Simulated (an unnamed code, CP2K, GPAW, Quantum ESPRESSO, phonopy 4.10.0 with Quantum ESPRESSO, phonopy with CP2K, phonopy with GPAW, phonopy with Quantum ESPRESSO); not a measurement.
## CaInH3 (Pm-3m): zone-centre modes from displaced atoms

Aim: the zone-centre modes of CaInH3 (Pm-3m) from the forces on displaced atoms, in more than one program.

Main program and level: Quantum ESPRESSO 7.5; DFT PBE, scalar-relativistic, plane waves, SSSP efficiency pseudopotentials (first level).

The structure was built from a prototype and need not be the compound's stable phase.

## (1) The structure

Symmetry: Pm-3m, No. 221, cubic system. The conventional cell has a = 4.606 Å, b = 4.606 Å, c = 4.606 Å, α = 90.00°, β = 90.00°, γ = 90.00°. Nearest to In lie 12 H at 3.26 Å. Nearest to Ca lie 6 H at 2.30 Å. Nearest to H lie 2 Ca at 2.30 Å. Farther neighbours are not listed.

Structure file:

```cif
data_structure
_symmetry_space_group_name_H-M 'Pm-3m'
_symmetry_Int_Tables_number 221
_cell_length_a 4.6060
_cell_length_b 4.6060
_cell_length_c 4.6060
_cell_angle_alpha 90.000
_cell_angle_beta 90.000
_cell_angle_gamma 90.000
_cell_volume 97.72
loop_
_atom_site_label
_atom_site_type_symbol
_atom_site_symmetry_multiplicity
_atom_site_Wyckoff_symbol
_atom_site_fract_x
_atom_site_fract_y
_atom_site_fract_z
_atom_site_occupancy
In1 In 1 a 0.00000 0.00000 0.00000 1
Ca1 Ca 1 b 0.50000 0.50000 0.50000 1
H1 H 3 c 0.50000 0.50000 0.00000 1
```

## (2) A probe with smearing

A cheap run with smearing and empty bands tells whether the crystal has a gap, which sets the smearing width and the k meshes later on.

This step: DFT PBE, scalar-relativistic, plane waves, PAW; PAW set soft_1 (unnamed code).

input.yaml

```yaml
crystal:
  lattice:
    - [4.606, 0.0, 0.0]
    - [0.0, 4.606, 0.0]
    - [0.0, 0.0, 4.606]
  atoms:
    - { symbol: In, position: [0.0, 0.0, 0.0] }
    - { symbol: Ca, position: [0.5, 0.5, 0.5] }
    - { symbol: H, position: [0.5, 0.5, 0.0] }
    - { symbol: H, position: [0.5, 0.0, 0.5] }
    - { symbol: H, position: [0.0, 0.5, 0.5] }
kpoints:
  mp_grid: { grid: [4, 4, 4] }
hamiltonian:
  xc: pbe
  pseudopotentials: { kind: paw, paw: { folder: soft_1 } }
scf:
  occupations: { method: gaussian, width: 0.1 }
output:
  forces: true
  stress: true
  eigenvalues: true
```

On the command line:

```bash
$ dft run input.yaml --threads 4 --pin off --max-ram 9216MiB --backend cpu --events-out ev --progress --plain --runs-dir out
```

Numbers of over 12 decimals in the logs are rounded to 6 here.

The program printed:

```text
Engine: dft, aarch64-unknown-linux-gnu
Pseudopotentials: kind: paw
Pseudopotential: In, paw, valence charge 13, recommended cutoff 420 eV (normal), soft_1/In.paw
Pseudopotential: Ca, paw, valence charge 10, recommended cutoff 420 eV (normal), soft_1/Ca.paw
Pseudopotential: H, paw, valence charge 1, recommended cutoff 420 eV (normal), soft_1/H.paw
Functional definition: PBE
  parameter kappa = 0.804
  parameter beta = 0.066725
  exchange = pbe_x(kappa = kappa, mu = beta*pi^2/3)
  correlation = pbe_c(beta = beta)
Crystal: 5 atoms, lattice volume = 97.717 Å³
Basis set: ecut = 420 eV, 1935 PW (Γ), exchange–correlation on 64×64×64 points (8 copies of the dense FFT grid, shifted against one another)
Bands: 18, of which v1, the nominal top of the filled ones, is band 13 counted from 1 (12 counted from 0)
Symmetry: 48 space group operations
Space group: Pm-3m (ITA 221), of the structure as read, at distance tolerance 4.6e-5 Å
[...]
--- Forces (eV/Å), atoms counted from 1 ---
  atom   1  In    -0.00000000    -0.00000000    -0.00000000
  atom   2  Ca     0.00000000    -0.00000000    -0.00000000
  atom   3  H      0.00000000    -0.00000000     0.00000000
  atom   4  H      0.00000000    -0.00000000     0.00000000
  atom   5  H      0.00000000     0.00000000     0.00000000
  max |Σ_I F_I| component: 5.98e-29 eV/Å
--- Stress (GPa, compression-positive) ---
       -3.184344      -0.000000       0.000000
        0.000000      -3.184344       0.000000
        0.000000       0.000000      -3.184344
  P = ⅓ Tr σ = -3.1843 GPa (-31.843 kbar)
--- Band table (eV; the first three rows and the last of 10) ---
  k-point 0: bands = [... 9 lower, -2.6359, 1.6393, 1.6393, 2.7024, 5.7223, 5.7223, 5.7223, 8.1884, ... 1 higher]
  k-point 1: bands = [... 9 lower, -2.2278, 0.9082, 1.7008, 2.5572, 5.7615, 5.7615, 6.5762, 8.2269, ... 1 higher]
  k-point 2: bands = [... 9 lower, -1.4180, -0.3931, 1.7655, 2.9641, 5.7840, 5.7840, 7.1253, 8.2666, ... 1 higher]
  k-point 9: bands = [... 9 lower, 0.0431, 1.8213, 1.8213, 1.8213, 3.6562, 3.6562, 3.6562, 7.5875, ... 1 higher]
[key lines of the parts left out:]
SCF converged after 8 iterations
Free energy (F): -7462.341460 eV
Fermi energy:    3.310133 eV
```

The job ended after 0.53 s (4 threads of Arm Neoverse V1, shared host; peak memory 0.32 GiB; 1.7 s of CPU time).

Worked out from the results:

```yaml
pressure: -3.184 GPa
volume_per_atom: 19.54 Å³
gap_on_the_k_mesh: 0.6920 eV
```

A gap of 0.69 eV opens on this mesh, so the crystal is taken as an insulator; the start stands at -3.2 GPa.

## (3) The level's own cell, Quantum ESPRESSO PBE

A level has its own equilibrium cell, which is sought here; levels that aren't relaxed below take the first one's cell. Plane waves with SSSP efficiency potentials: the basis doesn't move with the atoms and converges with the cutoff.

This step: DFT PBE, scalar-relativistic, plane waves, SSSP efficiency pseudopotentials (Quantum ESPRESSO 7.5).

relax.py

```python
import os
import numpy as np
from ase.io import read, write
from ase.calculators.espresso import Espresso, EspressoProfile
from ase.constraints import FixSymmetry
from ase.optimize import BFGS
from ase.filters import FrechetCellFilter

def calculator(label):
    return Espresso(profile=EspressoProfile(command='mpirun -n 4 pw.x -nk 4', pseudo_dir=os.path.abspath('pseudo')), directory=label,
                    pseudopotentials={'In': 'In.upf', 'Ca': 'Ca.upf', 'H': 'H.upf'}, kpts=(6, 6, 6),
                    input_data=dict(ecutwfc=61.0, ecutrho=488.0, occupations='smearing', smearing='gaussian', degauss=0.002, conv_thr=1e-10,
                                    mixing_beta=0.7, electron_maxstep=200, tprnfor=True, tstress=True, disk_io='none'))

atoms = read('POSCAR')
atoms.set_constraint(FixSymmetry(atoms, symprec=1e-3))
atoms.calc = calculator('relax')
opt = BFGS(FrechetCellFilter(atoms), trajectory='relax.traj')
if not opt.run(fmax=0.002, steps=80):
    raise RuntimeError('relaxation not converged')
print('cell', atoms.cell.cellpar().round(4), 'volume per atom', round(atoms.get_volume() / len(atoms), 4))
```

POSCAR

```
In Ca H 
 1.0000000000000000
     4.6059999999999999    0.0000000000000000    0.0000000000000000
     0.0000000000000000    4.6059999999999999    0.0000000000000000
     0.0000000000000000    0.0000000000000000    4.6059999999999999
 In  Ca  H  
   1   1   3
Direct
  0.0000000000000000  0.0000000000000000  0.0000000000000000
  0.5000000000000000  0.5000000000000000  0.5000000000000000
  0.5000000000000000  0.5000000000000000  0.0000000000000000
  0.5000000000000000  0.0000000000000000  0.5000000000000000
  0.0000000000000000  0.5000000000000000  0.5000000000000000
```

On the command line:

```bash
$ python relax.py
```

The program printed:

```text
[clock times left out]
Step          Energy          fmax
BFGS:    0    -3037.657959        0.397118
BFGS:    1    -3037.664548        0.389778
BFGS:    2    -3037.812372        0.103730
BFGS:    3    -3037.821253        0.007137
BFGS:    4    -3037.821385        0.002406
BFGS:    5    -3037.821438        0.000488
cell [ 4.3629  4.3629  4.3629 90.     90.     90.    ] volume per atom 16.6091
```

Relaxation path:

```
step  energy less that of the first step (eV)  volume (Å³)
   1                                   0.0000        97.72
   2                                  -0.0066        97.39
   3                                  -0.1544        86.37
   4                                  -0.1633        82.70
   5                                  -0.1634        82.93
   6                                  -0.1635        83.05
```

```
conventional cell, symmetrised  before  after   change
                         a (Å)   4.606  4.363   -5.3 %
                         b (Å)   4.606  4.363   -5.3 %
                         c (Å)   4.606  4.363   -5.3 %
              volume (Å³/atom)   19.54  16.61  -15.0 %
```

The relaxed structure:

```
In Ca H
1.0
     4.36286    0.00000    0.00000
     0.00000    4.36286    0.00000
     0.00000    0.00000    4.36286
In Ca H
1 1 3
Direct
  0.00000 0.00000 0.00000
  0.50000 0.50000 0.50000
  0.50000 0.50000 0.00000
  0.50000 0.00000 0.50000
  0.00000 0.50000 0.50000
```

Worked out from the results:

* volume per atom: 16.61 Å³

The cutoff is raised for this step, since the stress converges more slowly than the forces and a low one would shrink the cell.

## (4) Displaced cells, Quantum ESPRESSO PBE (own cell)

At the zone centre all cells move alike, so single atoms of the unit cell are moved, by 0.02 Å along the few directions that symmetry leaves unlike.

forces.py

```python
import os
import numpy as np
from ase.io import read, write
from ase.calculators.espresso import Espresso, EspressoProfile
from glob import glob

def calculator(label):
    return Espresso(profile=EspressoProfile(command='mpirun -n 4 pw.x -nk 4', pseudo_dir=os.path.abspath('pseudo')), directory=label,
                    pseudopotentials={'In': 'In.upf', 'Ca': 'Ca.upf', 'H': 'H.upf'}, kpts=(6, 6, 6),
                    input_data=dict(ecutwfc=45.0, ecutrho=360.0, occupations='smearing', smearing='gaussian', degauss=0.002, conv_thr=1e-10,
                                    mixing_beta=0.7, electron_maxstep=200, tprnfor=True, tstress=False, disk_io='none'))

forces = []
for name in sorted(glob('POSCAR-*')):
    atoms = read(name, format='vasp')
    atoms.calc = calculator(name.replace('POSCAR', 'disp'))
    forces.append(atoms.get_forces())
    print(name, 'energy', round(atoms.get_potential_energy(), 6), 'eV  largest force', round(float(abs(forces[-1]).max()), 5), 'eV/A', flush=True)
np.save('forces.npy', np.array(forces))
```

POSCAR

```
In Ca H 
 1.0000000000000000
     4.3628636999999983    0.0000000000000000    0.0000000000000000
     0.0000000000000000    4.3628636999999983    0.0000000000000000
     0.0000000000000000    0.0000000000000000    4.3628636999999983
 In  Ca  H  
   1   1   3
Direct
  0.0000000000000000  0.0000000000000000  0.0000000000000000
  0.4999999999999999  0.4999999999999999  0.4999999999999999
  0.4999999999999999  0.4999999999999999  0.0000000000000000
  0.4999999999999999  0.0000000000000000  0.4999999999999999
  0.0000000000000000  0.4999999999999999  0.4999999999999999
```

displace.py

```python
import phonopy
from phonopy.interface.calculator import read_crystal_structure, write_supercells_with_displacements

cell, info = read_crystal_structure('POSCAR', interface_mode='vasp')
ph = phonopy.Phonopy(cell, supercell_matrix=[1, 1, 1], primitive_matrix='P')
ph.generate_displacements(distance=0.02)
write_supercells_with_displacements('vasp', ph.supercell, ph.supercells_with_displacements)
ph.save('phonopy_disp.yaml')
print(len(ph.supercells_with_displacements), 'displaced supercells of', len(ph.supercell), 'atoms')
```

On the command line:

```bash
$ python displace.py
$ python forces.py
```

The program printed:

```text
POSCAR-001 energy -3037.806508 eV  largest force 0.01893 eV/A
POSCAR-002 energy -3037.805232 eV  largest force 0.12218 eV/A
POSCAR-003 energy -3037.805908 eV  largest force 0.08161 eV/A
```

The largest force components lie between 0.019 and 0.12 eV/Å. The forces are taken at 45 Ry, well under the cutoff of the relaxation, so they carry a larger basis error.

## (5) From forces to phonons, Quantum ESPRESSO PBE (own cell)

Forces over shifts give the constants, symmetry fills in the rest, and the drift of the forces is removed so that the acoustic modes vanish at Γ.

phonons.py

```python
import numpy as np
import phonopy

ph = phonopy.load('phonopy_disp.yaml', produce_fc=False, is_nac=False)
f = np.load('forces.npy')
ph.forces = f - f.mean(axis=1, keepdims=True)
ph.produce_force_constants()
ph.symmetrize_force_constants()
ph.run_qpoints([[0, 0, 0]])
print('THz', np.round(ph.qpoints.frequencies[0], 3))
ph.set_irreps([0, 0, 0], degeneracy_tolerance=0.05)
ph.show_irreps()
```

On the command line:

```bash
$ python phonons.py
```

The program printed:

```text
THz [-11.271 -11.271 -11.271  -5.784  -5.784  -5.784   0.      0.      0.
   3.892   3.892   3.892  37.815  37.815  37.815]

-------------------------------
  Irreducible representations
-------------------------------
q-point: [0. 0. 0.]
Point group: m-3m
Point group at q-point: m-3m

Original rotation matrices:

     1         2         3         4         5         6
 --------  --------  --------  --------  --------  --------
  1  0  0  -1  0  0   0 -1  0   0  1  0  -1  0  0   1  0  0
  0  1  0   0 -1  0   1  0  0  -1  0  0   0 -1  0   0  1  0
  0  0  1   0  0 -1   0  0  1   0  0 -1   0  0  1   0  0 -1

     7         8         9        10        11        12
 --------  --------  --------  --------  --------  --------
  0  1  0   0 -1  0   1  0  0  -1  0  0   0 -1  0   0  1  0
 -1  0  0   1  0  0   0 -1  0   0  1  0  -1  0  0   1  0  0
  0  0  1   0  0 -1   0  0 -1   0  0  1   0  0 -1   0  0  1

    13        14        15        16        17        18
 --------  --------  --------  --------  --------  --------
 -1  0  0   1  0  0   0  1  0   0 -1  0   0  0  1   0  0 -1
  0  1  0   0 -1  0   1  0  0  -1  0  0   1  0  0  -1  0  0
  0  0 -1   0  0  1   0  0 -1   0  0  1   0  1  0   0 -1  0

    19        20        21        22        23        24
 --------  --------  --------  --------  --------  --------
  0  0  1   0  0 -1   0  0  1   0  0 -1   0  0  1   0  0 -1
  0 -1  0   0  1  0  -1  0  0   1  0  0   0  1  0   0 -1  0
  1  0  0  -1  0  0   0 -1  0   0  1  0  -1  0  0   1  0  0

    25        26        27        28        29        30
 --------  --------  --------  --------  --------  --------
  0  0 -1   0  0  1   0  0 -1   0  0  1   0  0 -1   0  0  1
  1  0  0  -1  0  0   0 -1  0   0  1  0  -1  0  0   1  0  0
  0 -1  0   0  1  0  -1  0  0   1  0  0   0  1  0   0 -1  0

    31        32        33        34        35        36
 --------  --------  --------  --------  --------  --------
  0  0 -1   0  0  1   0  1  0   0 -1  0   1  0  0  -1  0  0
[...]
37        38        39        40        41        42
 --------  --------  --------  --------  --------  --------
[...]
43        44        45        46        47        48
 --------  --------  --------  --------  --------  --------
[...]
Transformation matrix:

 1.000  0.000  0.000
 0.000  1.000  0.000
 0.000  0.000  1.000

Rotation matrices after transformation matrix:

     E         i        C4        S4       C4^2       sgh
 --------  --------  --------  --------  --------  --------
[...]
C4        S4       C4^2       sgh       C2        sgd
 --------  --------  --------  --------  --------  --------
[...]
C4^2       sgh       C2        sgd       C3        S6
 --------  --------  --------  --------  --------  --------
[...]
C2        sgd       C3        S6        C4        S4
 --------  --------  --------  --------  --------  --------
[...]
C3        S6        C2        sgd       C3        S6
 --------  --------  --------  --------  --------  --------
[...]
C4        S4        C3        S6        C4        S4
 --------  --------  --------  --------  --------  --------
[...]
0  1  0   0 -1  0   0  0  1   0  0 -1   0  0  1   0  0 -1
  1  0  0  -1  0  0   1  0  0  -1  0  0   0 -1  0   0  1  0

    C3        S6        C2        sgd       C3        S6
 --------  --------  --------  --------  --------  --------
  0 -1  0   0  1  0  -1  0  0   1  0  0   0 -1  0   0  1  0
  0  0  1   0  0 -1   0  0  1   0  0 -1   0  0 -1   0  0  1
 -1  0  0   1  0  0   0  1  0   0 -1  0   1  0  0  -1  0  0

    C2        sgd       C3        S6        C4        S4
 --------  --------  --------  --------  --------  --------
 -1  0  0   1  0  0   0  1  0   0 -1  0   1  0  0  -1  0  0
  0  0 -1   0  0  1   0  0 -1   0  0  1   0  0 -1   0  0  1
  0 -1  0   0  1  0  -1  0  0   1  0  0   0  1  0   0 -1  0

Character table:

  1 ( -11.271): T1u
    ( 3,   0.0) ( 3, 180.0) ( 1,   0.0) ( 1, 180.0) ( 1, 180.0) ( 1,   0.0)
    ( 1,   0.0) ( 1, 180.0) ( 1, 180.0) ( 1,   0.0) ( 1, 180.0) ( 1,   0.0)
    ( 1, 180.0) ( 1,   0.0) ( 1, 180.0) ( 1,   0.0) ( 0,   0.0) ( 0,   0.0)
    ( 1, 180.0) ( 1,   0.0) ( 0,   0.0) ( 0,   0.0) ( 1,   0.0) ( 1, 180.0)
    ( 0,   0.0) ( 0,   0.0) ( 1, 180.0) ( 1,   0.0) ( 0,   0.0) ( 0,   0.0)
    ( 1,   0.0) ( 1, 180.0) ( 0,   0.0) ( 0,   0.0) ( 1,   0.0) ( 1, 180.0)
    ( 0,   0.0) ( 0,   0.0) ( 1, 180.0) ( 1,   0.0) ( 0,   0.0) ( 0,   0.0)
    ( 1, 180.0) ( 1,   0.0) ( 0,   0.0) ( 0,   0.0) ( 1,   0.0) ( 1, 180.0)

  4 (  -5.784): T2u
    ( 3,   0.0) ( 3, 180.0) ( 1, 180.0) ( 1,   0.0) ( 1, 180.0) ( 1,   0.0)
    ( 1, 180.0) ( 1,   0.0) ( 1, 180.0) ( 1,   0.0) ( 1,   0.0) ( 1, 180.0)
    ( 1, 180.0) ( 1,   0.0) ( 1,   0.0) ( 1, 180.0) ( 0,   0.0) ( 0,   0.0)
    ( 1,   0.0) ( 1, 180.0) ( 0,   0.0) ( 0,   0.0) ( 1, 180.0) ( 1,   0.0)
    ( 0,   0.0) ( 0,   0.0) ( 1,   0.0) ( 1, 180.0) ( 0,   0.0) ( 0,   0.0)
    ( 1, 180.0) ( 1,   0.0) ( 0,   0.0) ( 0,   0.0) ( 1, 180.0) ( 1,   0.0)
    ( 0,   0.0) ( 0,   0.0) ( 1,   0.0) ( 1, 180.0) ( 0,   0.0) ( 0,   0.0)
    ( 1,   0.0) ( 1, 180.0) ( 0,   0.0) ( 0,   0.0) ( 1, 180.0) ( 1,   0.0)

  7 (   0.000): T1u
[...]
10 (   3.892): T1u
[...]
13 (  37.815): T1u
    ( 3,   0.0) ( 3, 180.0) ( 1,   0.0) ( 1, 180.0) ( 1, 180.0) ( 1,   0.0)
    ( 1,   0.0) ( 1, 180.0) ( 1, 180.0) ( 1,   0.0) ( 1, 180.0) ( 1,   0.0)
    ( 1, 180.0) ( 1,   0.0) ( 1, 180.0) ( 1,   0.0) ( 0,   0.0) ( 0,   0.0)
    ( 1, 180.0) ( 1,   0.0) ( 0,   0.0) ( 0,   0.0) ( 1,   0.0) ( 1, 180.0)
    ( 0,   0.0) ( 0,   0.0) ( 1, 180.0) ( 1,   0.0) ( 0,   0.0) ( 0,   0.0)
    ( 1,   0.0) ( 1, 180.0) ( 0,   0.0) ( 0,   0.0) ( 1,   0.0) ( 1, 180.0)
    ( 0,   0.0) ( 0,   0.0) ( 1, 180.0) ( 1,   0.0) ( 0,   0.0) ( 0,   0.0)
    ( 1, 180.0) ( 1,   0.0) ( 0,   0.0) ( 0,   0.0) ( 1,   0.0) ( 1, 180.0)
```

Numbers from this step:

```yaml
highest_optical_zone_centre_mode_no_lo_to_term: 1261 cm⁻¹
lowest_optical_zone_centre_mode: -376.0 cm⁻¹
```

No LO-TO term; unit eigenvectors of the mass-weighted matrix. The modes at Γ (shares of kinetic energy by element, %) (negative means imaginary):

```
mode  frequency (cm⁻¹)  symmetry  In %  Ca %  H %
   1            -376.0       T1u     3     1   96
   2            -376.0       T1u     3     1   96
   3            -376.0       T1u     3     1   96
   4            -192.9       T2u     0     0  100
   5            -192.9       T2u     0     0  100
   6            -192.9       T2u     0     0  100
   7               0.0       T1u    73    25    2
   8               0.0       T1u    73    25    2
   9               0.0       T1u    73    25    2
  10             129.8       T1u    24    72    4
  11             129.8       T1u    24    72    4
  12             129.8       T1u    24    72    4
  13            1261.4       T1u     0     2   98
  14            1261.4       T1u     0     2   98
  15            1261.4       T1u     0     2   98
```

Displacements in mode 1 (-376.0 cm⁻¹), the largest set to 1:
```
In1 -0.02  0.00  0.00
Ca2  0.02  0.00  0.00
H3   1.00  0.05  0.00
H4   1.00  0.00 -0.02
H5   0.08  0.05 -0.02
```

Displacements in mode 14 (1261.4 cm⁻¹), the largest set to 1:
```
In1  0.00  0.00  0.00
Ca2 -0.02  0.00  0.00
H3  -0.03  0.00  0.00
H4  -0.03  0.00  0.00
H5   1.00  0.00  0.00
```

The lowest optical mode at Γ is imaginary, 376i cm⁻¹.

[end of part 1 of 3]

[Host names and launcher messages were left out of these logs when they were recorded.]

[Logs are printed without paths, hosts, clocks, repeated set-up lines and the standing remarks that a program may print on its own settings, such as how far it seeks lower states.]

[Hosts, paths, dates, database ids (printed as entryN), source tags and the programs' standing remarks are cut or masked in the printed files.]
